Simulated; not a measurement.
# 1T-PtSSe bilayer (like faces together) in a perpendicular field, part 3 of 3

Wanted: the out-of-plane response of the 1T-PtSSe bilayer (like faces together). A positive field points along +c.

Plane-wave DFT, PBE-D3(BJ), built-in PAW.

So far. Step 8 (Single point, field -0.25 V/Å): The dipole is -0.144 e·Å, -0.151 e·Å from its value without field, and the gap 0.609 eV.

### Step 9. Response, atoms held

This step: plane-wave DFT, PBE-D3(BJ), built-in PAW; response to a field along the normal, atoms held.

The dipoles give the slope, and the difference of two potentials shows where the field is screened.

This step gave:

| Item | Value |
| --- | --- |
| equivalent conductor thickness p/(ε₀AE) | 9.605 Å |
| distance between the outer atoms | 7.695 Å |

Dipole of the cell against applied field:

```csv
applied field (V/Å),dipole of the cell (e·Å)
-0.250,-0.144
-0.030,-0.0112
0.000,0.00701
0.030,0.0252
0.150,0.0978
0.250,0.158
```

Local field over the applied field, running mean. From the potentials at -0.03 and 0.03 V/Å; running mean over 2.5 Å. The local field over applied field by z:

```csv
z (Å),local field over applied field
5,0.994
6,0.958
7,0.785
8,0.452
9,0.138
10,0.0185
11,0.0403
12,0.114
13,0.143
14,0.0885
15,0.0201
16,0.0357
17,0.217
18,0.561
19,0.861
20,0.976
21,0.997
```

Electrons, planar mean, per unit field. The induced electron density by z:

z (Å), induced electron density (e/Å³ per V/Å) and a bar from the least value:
```
      4.5    0.00001 ##############
      5.0    0.00003 ##############
      5.5    0.00008 ###############
      6.0    0.00021 ###############
      6.5    0.00053 #################
      7.0    0.00125 ####################
      7.5    0.00253 ##########################
      8.0    0.00333 ##############################
      8.5    0.00178 #######################
      9.0    0.00111 ####################
      9.5    0.00040 ################
     10.0   -0.00028 #############
     10.5   -0.00016 ##############
     11.0    0.00005 ###############
     11.5   -0.00082 ##########
     12.0   -0.00068 ###########
     12.5   -0.00062 ###########
     13.0    0.00034 ################
     13.5    0.00077 ##################
     14.0    0.00080 ##################
     14.5    0.00034 ################
     15.0   -0.00007 ##############
     15.5    0.00011 ###############
     16.0    0.00007 ###############
     16.5   -0.00087 ##########
     17.0   -0.00139 ########
     17.5   -0.00288 #
     18.0   -0.00304 
     18.5   -0.00170 ######
     19.0   -0.00075 ###########
     19.5   -0.00030 #############
     20.0   -0.00011 ##############
     20.5   -0.00004 ##############
     21.0   -0.00001 ##############
     21.5    0.00000 ##############
```

The smaller of the gaps on the path and on the k-mesh, counted as 0 under 0.03 eV. The gap by applied field:

```csv
applied field (V/Å),gap (eV)
-0.250,0.609
-0.030,0.624
0.000,0.625
0.030,0.627
0.150,0.630
0.250,0.631
```

By hand: between -0.03 and 0.03 V/Å the dipole changes by 0.03632 e·Å, a slope of 0.6053 e·Å²/V. A perfect conductor of thickness t has p = ε₀AEt, so t = 180.95 × 0.6053 / 11.404 = 9.61 Å (e/ε₀ = 180.95 V·Å, A in Å²).

The induced dipole is that of a conductor 9.61 Å thick.

### Step 10. A changed input: basis.ecutwfc = "44.1 Ry"

This step: plane-wave DFT, PBE-D3(BJ), built-in PAW.

A run with a changed input: it repeats the earlier run at 0.03 V/Å with basis.ecutwfc to 44.1 Ry.

input.yaml reads:

```yaml
crystal:
  lattice:
    - [3.6287475829, 0.0, 0.0]
    - [-1.8143737915, 3.1425875908, 0.0]
    - [0.0, 0.0, 25.6950630081]
  atoms:
    - { symbol: Se, position: [0.6666666667, 0.3333333333, 0.3502618381] }
    - { symbol: Pt, position: [0.0, 0.0, 0.4029509367] }
    - { symbol: S, position: [0.3333333333, 0.6666666667, 0.4497169072] }
    - { symbol: Se, position: [0.0, 0.0, 0.6497381619] }
    - { symbol: Pt, position: [0.3333333333, 0.6666666667, 0.5970995753] }
    - { symbol: S, position: [0.6666666667, 0.3333333333, 0.5500490897] }
kpoints:
  mp_grid: { grid: [18, 18, 1] }
  band_path:
    path: [[0, 0, 0], [0.5, 0, 0], [0.33333333, 0.33333333, 0], [0, 0, 0]]
    npoints: 16
hamiltonian:
  xc: pbe
  dispersion: d3bj
scf:
  occupations: { method: fermi_dirac, width: 0.05 }
  convergence: { dr2_threshold: 1.0e-10 }
efield:
  axis: 3
  dipole_correction: true
  ramp_position: 0.97
  ramp_width: 0.06
  amplitude: 0.03
output:
  write_potential: true
  write_density: true
  volumetric_format: npy
basis:
  ecutwfc: "44.1 Ry"
```

On the command line:

```
$ dft run input.yaml --threads 4 --pin off --max-ram 6144MiB --backend cpu --events-out ev --progress --plain --runs-dir out
```

Numbers of over 12 decimals in the logs are rounded to 6 here.

Log:

```text
[...]
Crystal: 6 atoms, lattice volume = 293.018 Å³
Basis set: ecut = 600.011067 eV, 9841 PW (Γ)
Bands: 48, of which v1, the nominal top of the filled ones, is band 40 counted from 1 (39 counted from 0)
Symmetry: 6 space group operations
[...]
k-points: 37 of 324 (time reversal used)
[...]
SCF iter   1: F=—  HF=-37794.686549 eV  |F-HF|=—  |Δ(HF+E_count)|=         —  Δρ=5.93e-2  dr2=1.17e1  ethr=3.10e-3  p=0.019 e·Å  D=1.16e-2 V/Å  ΔV_dip=-0.30 eV  dr2_dipole=1.22e-3  V_vac-E_F(+/−)=4.88/4.47 eV  ⟨swp⟩=9.2  Hψ=7708  notcnv=0
[...]
SCF iter  15: F=-37792.576225 eV  HF=-37792.576225 eV  |F-HF|=2.18e-11  |Δ(HF+E_count)|=  7.28e-12  Δρ=6.16e-8  dr2=3.87e-11  ethr=1.00e-12  p=0.025 e·Å  D=1.55e-2 V/Å  ΔV_dip=-0.40 eV  dr2_dipole=1.31e-11  V_vac-E_F(+/−)=4.70/4.40 eV  ⟨swp⟩=1.6  Hψ=3694  notcnv=0
SCF 1 converged in 15 iterations: F = -37792.576225 eV  dr2 = 3.87e-11
[...]
SCF converged after 15 iterations
Free energy (F): -37792.576225 eV
[...]
Internal energy: -37792.576079 eV  (E = F + TS)
E sigma→0 (E₀):  -37792.576152 eV
Entropy (-TS):   -0.000146 eV (-0.024 meV/atom)
Fermi energy:    2.093174 eV
Dipole field:    D = 0.015538 V/Å  (p = 0.025161 e·Å, saw-weighted, corrected)
Work function:   not extracted (applied field tilts the vacuum); planar V_es + V_field profile in the machine report
[...]
--- Band table (eV; the first three rows and the last of 37) ---
  k-point 0: bands = [... 36 lower, 0.7631, 0.9682, 0.9682, 1.3799, 3.9713, 3.9713, 4.2051, 4.2051, ... 4 higher]
  k-point 1: bands = [... 36 lower, 0.7742, 0.9245, 0.9815, 1.5642, 3.7347, 3.9096, 3.9870, 4.1570, ... 4 higher]
  k-point 2: bands = [... 36 lower, 0.7862, 0.8439, 1.0004, 1.7569, 3.2641, 3.4915, 3.7631, 4.0365, ... 4 higher]
  k-point 36: bands = [... 36 lower, -0.0326, -0.0189, 0.2620, 0.4060, 2.5225, 2.7367, 3.1359, 3.5135, ... 4 higher]
```

Run time: 41 s. Hardware: 4 threads of Intel Xeon Platinum 8175M at 2.50GHz (Skylake/Cascade Lake), shared host; peak memory 1.5 GiB.

This step gave:

```
energy at zero smearing            : -37792.5762 eV
dipole along the normal            : 0.02516 e·Å
gap along the path                 : 0.6269 eV
smallest direct gap along the path : 1.169 eV
gap, the smaller of path and mesh  : 0.6269 eV
```

Electronic bands along the path, in eV, zero at the Fermi level of the run, which the smearing sets inside the gap:

```csv
point,band 37,band 38,band 39,band 40,band 41,band 42,band 43,band 44
Γ,-1.33,-1.12,-1.12,-0.71,1.88,1.88,2.11,2.11
halfway,-1.59,-1.47,-1.35,-0.99,0.31,0.99,1.40,1.73
M,-2.92,-2.84,-2.59,-2.23,1.43,1.53,1.58,1.94
halfway,-2.43,-2.28,-1.99,-1.74,0.85,0.92,1.34,1.59
K,-2.13,-2.11,-1.83,-1.69,0.43,0.64,1.04,1.42
halfway,-1.81,-1.65,-1.27,-0.87,0.62,0.78,0.92,1.41
Γ,-1.33,-1.12,-1.12,-0.71,1.88,1.88,2.11,2.11
```

| quantity | this run | earlier run | difference |
| --- | --- | --- | --- |
| dipole along the normal (e·Å) | 0.02516 | 0.02517 | -4.9e-6 |
| gap along the path (eV) | 0.6269 | 0.6266 | 2.7e-4 |
| smallest direct gap along the path (eV) | 1.169 | 1.168 | 2.1e-4 |

Nothing in the table moves by 0.01 in its unit (for the dipole 0.5 % and 5e-5 e·Å).

### Step 11. The same run with other settings

Another changed input: it repeats the earlier run at 0.03 V/Å with scf.n_extra_bands to 1 and scf.convergence.dr2_threshold from 1e-10 to 1e-09.

input.yaml, as its differences from that of step 10:

```diff
@@ -22,3 +22,4 @@
   occupations: { method: fermi_dirac, width: 0.05 }
-  convergence: { dr2_threshold: 1.0e-10 }
+  convergence: { dr2_threshold: 1.0e-09 }
+  n_extra_bands: 1
 efield:
@@ -33,3 +34 @@
   volumetric_format: npy
-basis:
-  ecutwfc: "44.1 Ry"
```

Log:

```text
[...]
Crystal: 6 atoms, lattice volume = 293.018 Å³
Basis set: ecut = 420 eV, 5653 PW (Γ)
Bands: 41, of which v1, the nominal top of the filled ones, is band 40 counted from 1 (39 counted from 0)
Symmetry: 6 space group operations
[...]
k-points: 37 of 324 (time reversal used)
[...]
SCF iter   1: F=—  HF=-37794.683629 eV  |F-HF|=—  |Δ(HF+E_count)|=         —  Δρ=5.93e-2  dr2=1.17e1  ethr=3.10e-3  p=0.019 e·Å  D=1.16e-2 V/Å  ΔV_dip=-0.30 eV  dr2_dipole=1.21e-3  V_vac-E_F(+/−)=4.88/4.47 eV  ⟨swp⟩=6.1  Hψ=6405  notcnv=0
[...]
SCF iter  15: F=-37792.568669 eV  HF=-37792.568669 eV  |F-HF|=6.33e-10  |Δ(HF+E_count)|=   1.40e-9  Δρ=2.36e-7  dr2=7.85e-10  ethr=1.25e-12  p=0.025 e·Å  D=1.55e-2 V/Å  ΔV_dip=-0.40 eV  dr2_dipole=2.82e-10  V_vac-E_F(+/−)=4.70/4.40 eV  ⟨swp⟩=1.6  Hψ=4021  notcnv=0
SCF 1 converged in 15 iterations: F = -37792.568669 eV  dr2 = 7.85e-10
[...]
SCF converged after 15 iterations
Free energy (F): -37792.568669 eV
[...]
Internal energy: -37792.568523 eV  (E = F + TS)
E sigma→0 (E₀):  -37792.568596 eV
Entropy (-TS):   -0.000146 eV (-0.024 meV/atom)
Fermi energy:    2.093224 eV
Dipole field:    D = 0.015527 V/Å  (p = 0.025143 e·Å, saw-weighted, corrected)
Work function:   not extracted (applied field tilts the vacuum); planar V_es + V_field profile in the machine report
[...]
--- Band table (eV; the first three rows and the last of 37) ---
  k-point 0: bands = [... 36 lower, 0.7632, 0.9684, 0.9684, 1.3800, 3.9712]
  k-point 1: bands = [... 36 lower, 0.7743, 0.9247, 0.9816, 1.5643, 3.7347]
  k-point 2: bands = [... 36 lower, 0.7864, 0.8442, 1.0006, 1.7571, 3.2641]
  k-point 36: bands = [... 36 lower, -0.0323, -0.0186, 0.2623, 0.4064, 2.5224]
```

Run time: 21 s. Hardware: 4 threads; peak memory 0.95 GiB; 80 s of CPU time.

This step gave:

- energy at zero smearing: -37792.5686 eV
- dipole along the normal: 0.02514 e·Å
- gap along the path: 0.6266 eV
- smallest direct gap along the path: 1.168 eV
- gap, the smaller of path and mesh: 0.6266 eV

Electronic bands along the path, in eV, zero at the Fermi level of the run, which the smearing sets inside the gap:

```csv
point,band 37,band 38,band 39,band 40,band 41
Γ,-1.33,-1.12,-1.12,-0.71,1.88
halfway,-1.59,-1.47,-1.35,-0.99,0.31
M,-2.92,-2.84,-2.59,-2.23,1.43
halfway,-2.43,-2.28,-1.99,-1.74,0.85
K,-2.13,-2.11,-1.83,-1.69,0.43
halfway,-1.81,-1.65,-1.27,-0.87,0.62
Γ,-1.33,-1.12,-1.12,-0.71,1.88
```

| quantity | this run | earlier run | difference |
| --- | --- | --- | --- |
| dipole along the normal (e·Å) | 0.02514 | 0.02517 | -2.3e-5 |
| gap along the path (eV) | 0.6266 | 0.6266 | 1.0e-6 |
| smallest direct gap along the path (eV) | 1.168 | 1.168 | -1.0e-6 |

Nothing in the table moves by 0.01 in its unit (for the dipole 0.5 % and 5e-5 e·Å).

### Step 12. What came out

| Property | Result |
| --- | --- |
| gap without field | 0.625 eV |
| ionisation energy, upper face | 4.82 eV |
| electron affinity, upper face | 4.19 eV |
| step between the vacuum levels | -0.111 eV |
| equivalent conductor thickness, atoms held | 9.61 Å |

**Reading.** The induced dipole equals that of a perfect conductor 9.61 Å thick, while the outer atoms lie 7.70 Å apart; an out-of-plane ε follows only once a thickness t is chosen, by 1 − 1/ε = 9.61 Å / t. The two faces differ: the vacuum level above lies 0.11 eV lower than the one below. The gap goes from 0.63 eV to 0.61 eV at -0.25 V/Å. Semilocal functionals give gaps that are too small, and excitons are not included. Spin-orbit coupling is left out, which matters for the bands of elements this heavy.

[Logs are printed without paths, hosts, clocks, repeated set-up lines and the standing remarks that a program may print on its own settings, such as how far it seeks lower states.]

[Hosts, paths, dates, database ids (printed as entryN), source tags and the programs' standing remarks are cut or masked in the printed files.]

[Maps of the electrostatic potential energy from the program leave out the sawtooth potential of an applied field or a dipole correction, so their vacuum need not be flat; planar profiles and work functions include it.]
